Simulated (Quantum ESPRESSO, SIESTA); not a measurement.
# Deformation of the band gap of monoclinic ZrO2 under biaxial strain, QE, PBE

Calculated with Quantum ESPRESSO 7.5: PBE; plane waves, GBRV 1.5 ultrasoft, 50/300 Ry; k-mesh 4×4×4. The first two cell vectors are strained alike from typed lattice constants; the third vector's length and the atoms are relaxed. The gap is that between the highest filled and lowest empty Kohn-Sham level on the mesh.

| in-plane strain (%) | gap on the mesh (eV) |
| --- | --- |
| -4 | 3.917 |
| -3 | ? |
| -2 | 3.821 |
| -1 | 3.624 |
| 0 | 3.623 |
| +1 | 3.597 |
| +2 | 3.567 |

**Question.** Fit a second-order form in the logarithmic strain to the rows given and interpolate to the withheld row.

**Working.**

With u = ln[(1 + ε)/(1 + ε0)], counted from the row at ε0 = +0 % where y0 = 3.623, a second-order form y = y0 + a u + b u² makes v = (y − y0)/u a line in u.

| u | v |
| --- | --- |
| -0.0408220 | -7.20200 |
| -0.0202027 | -9.80067 |
| -0.0100503 | -0.0994992 |
| 0.00995033 | -2.61298 |
| 0.0198026 | -2.82791 |

With n = 5: mean u = -0.00826442, mean v = -4.50861, Σ(u − ū)² = 0.0023252, Σ(u − ū)(v − v̄) = 0.22469. Slope b = 0.22469 / 0.0023252 = 96.633; intercept a = v̄ − b ū = -3.7100.

At the withheld row u = -0.03046, v = a + b u = -6.653, and y = y0 + u v.

Prediction at -3: 3.826 eV. The run gave 3.894 eV, so the fit is low by 0.068 eV (1.8 % of the value).

The first-order term, -3.71 eV per unit of ln(1 + ε), is the slope of the fitted parabola at ε0; it is a deformation potential only where one valley holds the gap over the whole range, and a kink or a flat stretch in the table makes it differ from the local slope. The second-order term makes up 44 % of v at the withheld row. Among the rows given, the largest miss of the fit is at -2, by 0.084 eV (24 % of the range of the table).

Limits: The nuclei are static. The DFT runs use Fermi–Dirac occupations of width 0.01 eV, and energies are free energies. The mesh holds the band edges only if they lie on it, and semilocal functionals put gaps under measured ones. The rows don't follow a smooth parabola (r.m.s. departure 11.4 % of their range), so v is no line in u and the first-order term is poorly fixed; a kink, the k-mesh or scatter of the relaxations can each do this.

Wall times in the study that this comes from, which may hold more runs than are used here (Quantum ESPRESSO's pw.x, PBE, ZrO2, 12 atoms, k-mesh 4×4×4), all on 2 MPI ranks of Arm Neoverse V2, shared host:

| run | runs | wall time |
| --- | --- | --- |
| cell relaxation | 7 | 7.7 to 29 min each |
| SCF | 7 | 1.9 to 2.3 min each |

[Hosts, paths, dates, database ids (printed as entryN), source tags and the programs' standing remarks are cut or masked in the printed files.]
